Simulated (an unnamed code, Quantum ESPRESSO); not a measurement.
# 1T-CdBr2, layer by layer, part 4 of 7

What does each added layer of 1T-CdBr2 bring in screening, and what does it do to the gap?

Quantum ESPRESSO 7.5; plane-wave DFT, PBE, GBRV ultrasoft pseudopotentials; geometry by the unnamed code with PAW datasets.

So far. Step 6 (Potential by pp.x, 1 layer): The slope in the vacuum is 0.100 eV/Å for an applied 0.10 V/Å, as it should be. Step 7 (Bands along a path, 1 layer: no field): Along this path the valence top lies at Γ and the conduction bottom at Γ.

## (9) Relaxation with the unnamed code, 2 layers

Level of this step: plane-wave DFT, PBE-D3(BJ), unnamed-code PAW (unnamed code).

System of this step: 1T-CdBr2, 2 layers, AA stacking. The cell holds 6 atoms: 4 Br and 2 Cd. Cell: a = 4.070 Å, b = 4.070 Å, c = 24.638 Å, α = 90.0°, β = 90.0°, γ = 120.0°. It derives from CdBr2. Vacuum lies along c.

Contents of input.yaml:

```yaml
crystal:
  lattice:
    - [4.07, 0.0, 0.0]
    - [-2.035, 3.5247233934, 0.0]
    - [0.0, 0.0, 24.637945443]
  atoms:
    - { symbol: Br, position: [0.6666666667, 0.3333333333, 0.3449962993] }
    - { symbol: Cd, position: [0.0, 0.0, 0.3890132147] }
    - { symbol: Br, position: [0.3333333333, 0.6666666667, 0.4330301301] }
    - { symbol: Br, position: [0.6666666667, 0.3333333333, 0.5669698699] }
    - { symbol: Cd, position: [0.0, 0.0, 0.6109867853] }
    - { symbol: Br, position: [0.3333333333, 0.6666666667, 0.6550037007] }
kpoints:
  mp_grid: { grid: [6, 6, 1] }
hamiltonian:
  xc: pbe
  dispersion: d3bj
scf:
  occupations: { method: fermi_dirac, width: 0.05 }
  convergence: { dr2_threshold: 1.0e-08 }
efield:
  axis: 3
  dipole_correction: true
  ramp_position: 0.97
  ramp_width: 0.04
relax:
  f_tol: 0.01
  cell: { fix: [c, alpha, beta] }
output:
  write_potential: true
  write_density: true
  volumetric_format: npy
```

Run with:

```sh
> dft run input.yaml --threads 4 --pin off --max-ram 8192MiB --backend cpu --events-out ev --progress --plain --runs-dir out
```

Numbers of over 12 decimals in the logs are rounded to 6 here.

Log:

```text
[...]
Crystal: 6 atoms, lattice volume = 353.447 Å³
Basis set: ecut = 420 eV, 6887 PW (Γ), exchange–correlation on 60×60×360 points (8 copies of the dense FFT grid, shifted against one another)
Bands: 41, of which v1, the nominal top of the filled ones, is band 34 counted from 1 (33 counted from 0)
Symmetry: 6 space group operations
k-points: 7 of 36 (time reversal used)
[...]
SCF iter   1: F=—  HF=-27645.571085 eV  |F-HF|=—  |Δ(HF+E_count)|=         —  Δρ=6.21e-4  dr2=9.10e-4  ethr=1.77e-3  p=-0.000 e·Å  D=-1.26e-5 V/Å  ΔV_dip=0.00 eV  dr2_dipole=2.10e-8  V_vac-E_F(+/−)=5.11/5.11 eV  ⟨swp⟩=13.1  Hψ=1598  notcnv=0  defer=2
[...]
SCF iter   7: F=-27645.576599 eV  HF=-27645.576599 eV  |F-HF|=1.61e-9  |Δ(HF+E_count)|=   6.89e-8  Δρ=1.01e-6  dr2=4.16e-9  ethr=1.47e-11  p=0.000 e·Å  D=2.42e-9 V/Å  ΔV_dip=-0.00 eV  dr2_dipole=2.26e-14  V_vac-E_F(+/−)=5.08/5.08 eV  ⟨swp⟩=8.0  Hψ=2219  notcnv=0
SCF 1 converged in 7 iterations: F = -27645.576599 eV  dr2 = 4.16e-9
[...]
relax step   1: F+E_penalty+E_count = -27645.57659859 eV  Δ(F+E_penalty+E_count) = +0.000e0 eV  max|allowed force component| = 3.241e0 eV/Å  Δτ_max = 0.0000 Å  P = +7.027 GPa  Ω = 353.447 Å³  fix = [c, alpha, beta]  reactions: c +6.186 GPa  (7 SCF iters, accepted)
Crystal: 6 atoms, lattice volume = 364.963 Å³
Basis set: ecut = 420 eV, 7031 PW (Γ), exchange–correlation on 60×60×360 points (8 copies of the dense FFT grid, shifted against one another)
[...]
SCF iter   8: F=-27647.627053 eV  HF=-27647.627053 eV  |F-HF|=7.20e-10  |Δ(HF+E_count)|=   1.61e-8  Δρ=1.03e-6  dr2=3.26e-9  ethr=1.47e-11  p=0.000 e·Å  D=9.94e-8 V/Å  ΔV_dip=-0.00 eV  dr2_dipole=1.31e-13  V_vac-E_F(+/−)=5.47/5.47 eV  ⟨swp⟩=9.1  Hψ=1941  notcnv=0
SCF 2 converged in 8 iterations: F = -27647.627053 eV  dr2 = 3.26e-9
[...]
relax step   2: F+E_penalty+E_count = -27647.62705336 eV  Δ(F+E_penalty+E_count) = -2.050e0 eV  max|allowed force component| = 1.370e0 eV/Å  Δτ_max = 0.1950 Å  P = +2.348 GPa  Ω = 364.963 Å³  energy of the carried Pulay correction = -1.074e-3 eV  fix = [c, alpha, beta]  reactions: c +3.126 GPa  (8 SCF iters, accepted)
Crystal: 6 atoms, lattice volume = 360.163 Å³
Basis set: ecut = 420 eV, 6959 PW (Γ), exchange–correlation on 60×60×360 points (8 copies of the dense FFT grid, shifted against one another)
[...]
SCF iter   8: F=-27648.138090 eV  HF=-27648.138090 eV  |F-HF|=6.48e-10  |Δ(HF+E_count)|=   1.13e-8  Δρ=7.35e-7  dr2=1.61e-9  ethr=1.47e-11  p=0.000 e·Å  D=5.12e-8 V/Å  ΔV_dip=-0.00 eV  dr2_dipole=9.25e-15  V_vac-E_F(+/−)=5.59/5.59 eV  ⟨swp⟩=9.0  Hψ=1943  notcnv=0
SCF 3 converged in 8 iterations: F = -27648.138090 eV  dr2 = 1.61e-9
relax step   3: F+E_penalty+E_count = -27648.13808984 eV  Δ(F+E_penalty+E_count) = -5.110e-1 eV  max|allowed force component| = 4.787e-1 eV/Å  Δτ_max = 0.1955 Å  P = +0.695 GPa  Ω = 360.163 Å³  energy of the carried Pulay correction = -6.335e-4 eV  fix = [c, alpha, beta]  reactions: c +1.519 GPa  (8 SCF iters, accepted)
[...]
relax step   4: F+E_penalty+E_count = -27648.25077303 eV  Δ(F+E_penalty+E_count) = -1.127e-1 eV  max|allowed force component| = 1.294e-1 eV/Å  Δτ_max = 0.1945 Å  P = +0.062 GPa  Ω = 355.533 Å³  energy of the carried Pulay correction = -1.989e-4 eV  fix = [c, alpha, beta]  reactions: c +0.635 GPa  (8 SCF iters, accepted)
[...]
relax step   5: F+E_penalty+E_count = -27648.29952234 eV  Δ(F+E_penalty+E_count) = -4.875e-2 eV  max|allowed force component| = 5.628e-2 eV/Å  Δτ_max = 0.1931 Å  P = -0.149 GPa  Ω = 349.757 Å³  energy of the carried Pulay correction = +3.567e-4 eV  fix = [c, alpha, beta]  reactions: c +0.149 GPa  (8 SCF iters, accepted)
[...]
relax step   6: F+E_penalty+E_count = -27648.31048733 eV  Δ(F+E_penalty+E_count) = -1.096e-2 eV  max|allowed force component| = 2.632e-2 eV/Å  Δτ_max = 0.0571 Å  P = -0.032 GPa  Ω = 345.117 Å³  energy of the carried Pulay correction = +8.141e-4 eV  fix = [c, alpha, beta]  reactions: c +0.135 GPa  (7 SCF iters, accepted)
[...]
relax step   7: F+E_penalty+E_count = -27648.31482003 eV  Δ(F+E_penalty+E_count) = -4.333e-3 eV  max|allowed force component| = 9.416e-3 eV/Å  Δτ_max = 0.0615 Å  P = -0.026 GPa  Ω = 341.805 Å³  energy of the carried Pulay correction = +1.147e-3 eV  fix = [c, alpha, beta]  reactions: c +0.011 GPa  (7 SCF iters, accepted)
[...]
relax step   8: F+E_penalty+E_count = -27648.31526548 eV  Δ(F+E_penalty+E_count) = -4.455e-4 eV  max|allowed force component| = 8.871e-3 eV/Å  Δτ_max = 0.0254 Å  P = +0.009 GPa  Ω = 340.730 Å³  energy of the carried Pulay correction = +1.256e-3 eV  fix = [c, alpha, beta]  reactions: c +0.011 GPa  (6 SCF iters, accepted)
Basis set: ecut = 420 eV, 6743 PW (Γ), exchange–correlation on 54×54×360 points (8 copies of the dense FFT grid, shifted against one another)
[...]
SCF iter   4: F=-27648.314107 eV  HF=-27648.314107 eV  |F-HF|=4.66e-10  |Δ(HF+E_count)|=   4.51e-8  Δρ=6.12e-7  dr2=4.16e-10  ethr=1.47e-11  p=0.000 e·Å  D=1.69e-7 V/Å  ΔV_dip=-0.00 eV  dr2_dipole=3.03e-14  V_vac-E_F(+/−)=5.60/5.60 eV  ⟨swp⟩=13.9  Hψ=2192  notcnv=0
SCF 9 converged in 4 iterations: F = -27648.314107 eV  dr2 = 4.16e-10
relax step   9: F+E_penalty+E_count = -27648.31410713 eV  Δ(F+E_penalty+E_count) = +1.158e-3 eV  max|allowed force component| = 8.908e-3 eV/Å  Δτ_max = 0.0000 Å  P = +0.008 GPa  Ω = 340.730 Å³  fix = [c, alpha, beta]  reactions: c +0.010 GPa  stress off target by 7.45e-3 GPa on what of the cell is left free  SCF on the basis re-selected at this cell (its energy is not comparable with the rows above)  (4 SCF iters)
[...]
SCF converged after 4 iterations
Free energy (F): -27648.314107 eV
[...]
Internal energy: -27648.314107 eV  (E = F + TS)
E sigma→0 (E₀):  -27648.314107 eV
Fermi energy:    0.174924 eV
Dipole field:    D = -0.000000 V/Å  (p = -0.000000 e·Å, saw-weighted, corrected)
Work function:   Φ+ = 5.6019 eV   Φ− = 5.6019 eV
[...]
--- Forces (eV/Å), atoms counted from 1 ---
  atom   1  Br     0.00000000    -0.00000000    -0.00890778
  atom   2  Cd     0.00000000     0.00000000     0.00585339
  atom   3  Br     0.00000000     0.00000000     0.00477907
  atom   4  Br     0.00000000    -0.00000000    -0.00477816
  atom   5  Cd    -0.00000000    -0.00000000    -0.00585497
  atom   6  Br     0.00000000     0.00000000     0.00890843
  max |Σ_I F_I| component: 1.85e-8 eV/Å
--- Stress (GPa, compression-positive) ---
        0.007445       0.000000      -0.000000
        0.000000       0.007445       0.000000
       -0.000000       0.000000       0.009959
  P = ⅓ Tr σ = 0.0083 GPa (0.083 kbar)
--- Band table (eV; the first three rows and the last of 7) ---
  k-point 0: bands = [... 30 lower, -1.4784, -1.4784, -1.4175, -1.4175, 1.6481, 2.2454, 3.9455, 4.0172, ... 3 higher]
  k-point 1: bands = [... 30 lower, -2.0282, -1.6725, -1.5203, -1.4335, 2.4145, 2.6677, 4.7400, 4.8357, ... 3 higher]
  k-point 2: bands = [... 30 lower, -1.9471, -1.6519, -1.6089, -1.4863, 2.5035, 2.7840, 4.6312, 4.9010, ... 3 higher]
  k-point 6: bands = [... 30 lower, -2.0550, -2.0550, -1.7007, -1.7007, 2.7939, 3.0731, 5.7705, 5.7705, ... 3 higher]
--- Relaxed structure (8 steps of the walk, 8 accepted, 1 SCFs on fresh bases) ---
[...]
cell:  # Å, volume = 340.7304 Å³
    - [3.996114, -5.468648510162356e-18, 0]
    - [-1.998057, 3.460736, 0]
    - [0, 0, 24.637945443]
  atoms:
    - { symbol: Br, position: [0.666667, 0.333333, 0.307667] }
    - { symbol: Cd, position: [0, 0, 0.371942] }
    - { symbol: Br, position: [0.333333, 0.666667, 0.436002] }
    - { symbol: Br, position: [0.666667, 0.333333, 0.563998] }
    - { symbol: Cd, position: [0, 0, 0.628058] }
    - { symbol: Br, position: [0.333333, 0.666667, 0.692333] }
```

Run time: 20 s. Hardware: 4 threads of Arm Neoverse V1, shared host; peak memory 0.74 GiB.

Step by step:

| step | energy less that of the first step (eV) | largest force component (eV/Å) | pressure (GPa) | volume (Å³) |
| --- | --- | --- | --- | --- |
| 1 | 0.0000 | 3.2415 | 7.03 | 353.45 |
| 2 | -2.0505 | 1.3703 | 2.35 | 364.96 |
| 3 | -2.5615 | 0.4787 | 0.70 | 360.16 |
| 4 | -2.6742 | 0.1294 | 0.06 | 355.53 |
| 5 | -2.7229 | 0.0563 | -0.15 | 349.76 |
| 6 | -2.7339 | 0.0263 | -0.03 | 345.12 |
| 7 | -2.7382 | 0.0094 | -0.03 | 341.81 |
| 8 | -2.7387 | 0.0089 | 0.01 | 340.73 |
| 9* | -2.7375 | 0.0089 | 0.01 | 340.73 |

Relaxation steps marked * repeat the geometry before them on a plane-wave basis chosen anew for their cell, so energy and pressure can jump there.

Forces are held to the 6 operations that the run works with; a distortion that breaks them can't arise in this run.

| cell as run | before | after | change |
| --- | --- | --- | --- |
| a (Å) | 4.070 | 3.996 | -1.8 % |
| b (Å) | 4.070 | 3.996 | -1.8 % |

The atoms that moved most (Å, along periodic axes as changes of fractional coordinates times the final cell, across vacuum about the mean position):

| atom | dx | dy | dz | length |
| --- | --- | --- | --- | --- |
| Br1 | 0.000 | 0.000 | -0.920 | 0.920 |
| Br6 | 0.000 | 0.000 | 0.920 | 0.920 |
| Cd5 | 0.000 | 0.000 | 0.421 | 0.421 |
| Cd2 | 0.000 | 0.000 | -0.421 | 0.421 |
| Br4 | 0.000 | 0.000 | -0.073 | 0.073 |
| Br3 | 0.000 | 0.000 | 0.073 | 0.073 |

Final coordinates:

```xyz
6
Lattice="3.9961 0.0000 0.0000 -1.9981 3.4607 0.0000 0.0000 0.0000 24.6379" Properties=species:S:1:pos:R:3
Br    1.9981    1.1536    7.5803
Cd    0.0000    0.0000    9.1639
Br    0.0000    2.3072   10.7422
Br    1.9981    1.1536   13.8957
Cd    0.0000    0.0000   15.4741
Br    0.0000    2.3072   17.0577
```

Read from the output:

```
free energy                                                      : -27648.3141 eV
Fermi energy                                                     : 0.1749 eV
gap by band count                                                : 3.066 eV
dipole along the normal                                          : -1.91e-8 e·Å
vacuum level at the upper face over a Fermi level inside the gap : 5.602 eV
vacuum level at the lower face over a Fermi level inside the gap : 5.602 eV
```

## (10) SCF with pw.x, 2 layers: no field

Level of this step: plane-wave DFT, PBE, GBRV ultrasoft pseudopotentials (Quantum ESPRESSO 7.5).

Contents of n2.f0.in:

```
&control
  prefix = 'n2.f0'
  outdir = './out'
  pseudo_dir = './pseudo'
  calculation = 'scf'
  tprnfor = .true.
  tefield = .true.
  dipfield = .true.
/
&system
  ibrav = 0
  nat = 6
  ntyp = 2
  ecutwfc = 40
  ecutrho = 200
  occupations = 'smearing'
  smearing = 'fd'
  degauss = 0.004
  edir = 3
  emaxpos = 0.97
  eopreg = 0.04
  eamp = 0.0
  nbnd = 30
/
&electrons
  conv_thr = 1e-09
  mixing_beta = 0.4
  electron_maxstep = 120
  mixing_mode = 'plain'
/
ATOMIC_SPECIES
  Br  79.9040  br_pbe_v1.4.uspp.F.UPF
  Cd  112.4140  cd_pbe_v1.uspp.F.UPF
CELL_PARAMETERS angstrom
  3.99611418982070 -0.00000000000000 0.00000000000000
  -1.99805709491035 3.46073640480820 0.00000000000000
  0.00000000000000 0.00000000000000 24.63794544300000
ATOMIC_POSITIONS crystal
  Br  0.666666666667 0.333333333333 0.307667450825
  Cd  0.000000000000 0.000000000000 0.371942344887
  Br  0.333333333333 0.666666666667 0.436002209482
  Br  0.666666666667 0.333333333333 0.563997788683
  Cd  -0.000000000000 -0.000000000000 0.628057658545
  Br  0.333333333333 0.666666666667 0.692332547579
K_POINTS automatic
  6 6 1 0 0 0
```

Run with:

```sh
> OMP_NUM_THREADS=1 mpirun -n 4 pw.x -nk 2 -in n2.f0.in > n2.f0.out
```

Log:

```text
[banner, memory and clock lines left out]
Program PWSCF v.7.5 starts
[...]
number of electrons       =        52.00
     number of Kohn-Sham states=           30
     kinetic-energy cutoff     =      40.0000  Ry
     charge density cutoff     =     200.0000  Ry
[...]
number of k points=    20  Fermi-Dirac smearing, width (Ry)=  0.0040
[...]
Dense  grid:   109457 G-vectors     FFT dimensions: (  36,  36, 216)
[...]
negative rho (up, down):  4.878E-02 0.000E+00
[...]
Starting wfcs are   34 randomized atomic wfcs
[...]
negative rho (up, down):  4.834E-02 0.000E+00
[...]
estimated scf accuracy    <       0.06240666 Ry
[...]
negative rho (up, down):  4.855E-02 0.000E+00
[...]
estimated scf accuracy    <       0.01039524 Ry
[...]
negative rho (up, down):  4.879E-02 0.000E+00
[...]
estimated scf accuracy    <       0.00252777 Ry
[...]
negative rho (up, down):  4.889E-02 0.000E+00
[...]
estimated scf accuracy    <       0.00029909 Ry
[...]
negative rho (up, down):  4.892E-02 0.000E+00
[...]
estimated scf accuracy    <       0.00004137 Ry
[...]
negative rho (up, down):  4.897E-02 0.000E+00
[...]
estimated scf accuracy    <       0.00000494 Ry
[...]
negative rho (up, down):  4.899E-02 0.000E+00
[...]
estimated scf accuracy    <       0.00000044 Ry
[...]
negative rho (up, down):  4.900E-02 0.000E+00
[...]
estimated scf accuracy    <       0.00000002 Ry
[...]
negative rho (up, down):  4.900E-02 0.000E+00
[...]
Total length         44.6966 bohr
[...]
estimated scf accuracy    <          5.1E-09 Ry
[...]
negative rho (up, down):  4.900E-02 0.000E+00
[...]
Computed dipole along edir(3) :
        Dipole               -0.0001 Ry au,         -0.0003 Debye
        Dipole field         -0.0000 Ry au,
        Potential amp.        0.0001 Ry
        Total length         44.6966 bohr
[...]
the Fermi energy is    -0.2480 ev
!    total energy              =    -417.21789736 Ry
     estimated scf accuracy    <          6.2E-10 Ry
     smearing contrib. (-TS)   =      -0.00000000 Ry
     internal energy E=F+TS    =    -417.21789736 Ry
[...]
one-electron contribution =   -1566.45220491 Ry
     hartree contribution      =     806.68432982 Ry
     xc contribution           =    -183.39669629 Ry
     ewald contribution        =     525.94667402 Ry
     electric field correction =       0.00000000 Ry
     convergence has been achieved in  10 iterations
     negative rho (up, down):  4.900E-02 0.000E+00
[...]
Total force =     0.006776     Total SCF correction =     0.000098
[...]
```

Numbers from this step:

| Item | Value |
| --- | --- |
| free energy | -5676.5387 eV |
| Fermi energy | -0.248 eV |
| dipole along the normal | -6.25e-5 e·Å |
| valence top, on the run's zero | -1.790 eV |
| conduction bottom, on the run's zero | 1.256 eV |
| gap by band count | 3.046 eV |

## (11) Potential by pp.x, 2 layers

Contents of n2.f0.pot.in:

```
&inputpp
  prefix = 'n2.f0'
  outdir = './out'
  filplot = 'n2.f0.pot.dat'
  plot_num = 11
/
```

Run with:

```sh
> OMP_NUM_THREADS=1 mpirun -n 4 pp.x -in n2.f0.pot.in > n2.f0.pot.out
```

This step gave:

* slope of the potential above: 1.38e-5 eV/Å
* upper vacuum line continued to the top atoms, over the valence top: 7.186 eV
* slope of the potential below: 1.61e-6 eV/Å
* lower vacuum line continued to the bottom atoms, over the valence top: 7.185 eV
* vacuum level at the upper face over the valence top of the mesh: 7.186 eV
* vacuum level at the lower face over the valence top of the mesh: 7.185 eV

## (12) Self-consistent run, 2 layers: field 0.1 V/Å

n2.f1.in is the input of step 10 with these lines changed:

```diff
@@ -1,3 +1,3 @@
 &control
-  prefix = 'n2.f0'
+  prefix = 'n2.f1'
   outdir = './out'
@@ -21,3 +21,3 @@
   eopreg = 0.04
-  eamp = 0.0
+  eamp = 0.00194469
   nbnd = 30
@@ -29,2 +29,3 @@
   mixing_mode = 'plain'
+  startingpot = 'file'
 /
```

Run with:

```sh
> cp -r out/n2.f0.save out/n2.f1.save
> OMP_NUM_THREADS=1 mpirun -n 4 pw.x -nk 2 -in n2.f1.in > n2.f1.out
```

Log:

```text
[banner, memory and clock lines left out]
Program PWSCF v.7.5 starts
[...]
number of electrons       =        52.00
     number of Kohn-Sham states=           30
     kinetic-energy cutoff     =      40.0000  Ry
     charge density cutoff     =     200.0000  Ry
[...]
number of k points=    20  Fermi-Dirac smearing, width (Ry)=  0.0040
[...]
Dense  grid:   109457 G-vectors     FFT dimensions: (  36,  36, 216)
[...]
The initial density is read from file :
[...]
negative rho (up, down):  4.900E-02 0.000E+00
[...]
Starting wfcs are   34 randomized atomic wfcs
[...]
negative rho (up, down):  4.896E-02 0.000E+00
[...]
estimated scf accuracy    <       0.00514537 Ry
[...]
negative rho (up, down):  4.895E-02 0.000E+00
[...]
estimated scf accuracy    <       0.00579419 Ry
[...]
negative rho (up, down):  4.893E-02 0.000E+00
[...]
estimated scf accuracy    <       0.00000777 Ry
[...]
negative rho (up, down):  4.896E-02 0.000E+00
[...]
estimated scf accuracy    <       0.00000216 Ry
[...]
negative rho (up, down):  4.898E-02 0.000E+00
[...]
estimated scf accuracy    <       0.00000007 Ry
[...]
negative rho (up, down):  4.899E-02 0.000E+00
[...]
estimated scf accuracy    <       0.00000003 Ry
[...]
negative rho (up, down):  4.900E-02 0.000E+00
[...]
estimated scf accuracy    <          7.0E-09 Ry
[...]
negative rho (up, down):  4.900E-02 0.000E+00
[...]
Computed dipole along edir(3) :
        Dipole                0.1335 Ry au,          0.3394 Debye
        Dipole field          0.0007 Ry au,
        E field amplitude [Ha a.u.]:  1.9447E-03
        Potential amp.        0.1086 Ry
        Total length         44.6966 bohr
[...]
the Fermi energy is    -0.2487 ev
!    total energy              =    -417.21815702 Ry
     estimated scf accuracy    <          6.1E-10 Ry
     smearing contrib. (-TS)   =      -0.00000000 Ry
     internal energy E=F+TS    =    -417.21815702 Ry
[...]
one-electron contribution =   -1566.45146451 Ry
     hartree contribution      =     806.68370391 Ry
     xc contribution           =    -183.39664855 Ry
     ewald contribution        =     525.94667402 Ry
     electric field correction =      -0.00042189 Ry
     convergence has been achieved in   8 iterations
     negative rho (up, down):  4.900E-02 0.000E+00
[...]
Total force =     0.007410     Total SCF correction =     0.000076
[...]
```

This step gave:

```
free energy                          : -5676.5422 eV
Fermi energy                         : -0.2487 eV
dipole along the normal              : 0.07066 e·Å
valence top, on the run's zero       : -1.712 eV
conduction bottom, on the run's zero : 1.258 eV
gap by band count                    : 2.970 eV
```

## (13) Potential by pp.x, 2 layers

Contents of n2.f1.pot.in:

```
&inputpp
  prefix = 'n2.f1'
  outdir = './out'
  filplot = 'n2.f1.pot.dat'
  plot_num = 11
/
```

Run with:

```sh
> OMP_NUM_THREADS=1 mpirun -n 4 pp.x -in n2.f1.pot.in > n2.f1.pot.out
```

Numbers from this step:

* slope of the potential above: 0.1000 eV/Å
* upper vacuum line continued to the top atoms, over the valence top: 7.135 eV
* slope of the potential below: 0.10000 eV/Å
* lower vacuum line continued to the bottom atoms, over the valence top: 7.112 eV

The slope in the vacuum is 0.100 eV/Å for an applied 0.10 V/Å, as it should be.

(Part 4 of 7 ends here.)

[Logs are printed without paths, hosts, clocks, repeated set-up lines and the standing remarks that a program may print on its own settings, such as how far it seeks lower states.]

[Hosts, paths, dates, database ids (printed as entryN), source tags and the programs' standing remarks are cut or masked in the printed files.]

[Maps of the electrostatic potential energy from the unnamed code leave out the sawtooth potential of an applied field or a dipole correction, so their vacuum need not be flat; planar profiles and work functions include it.]
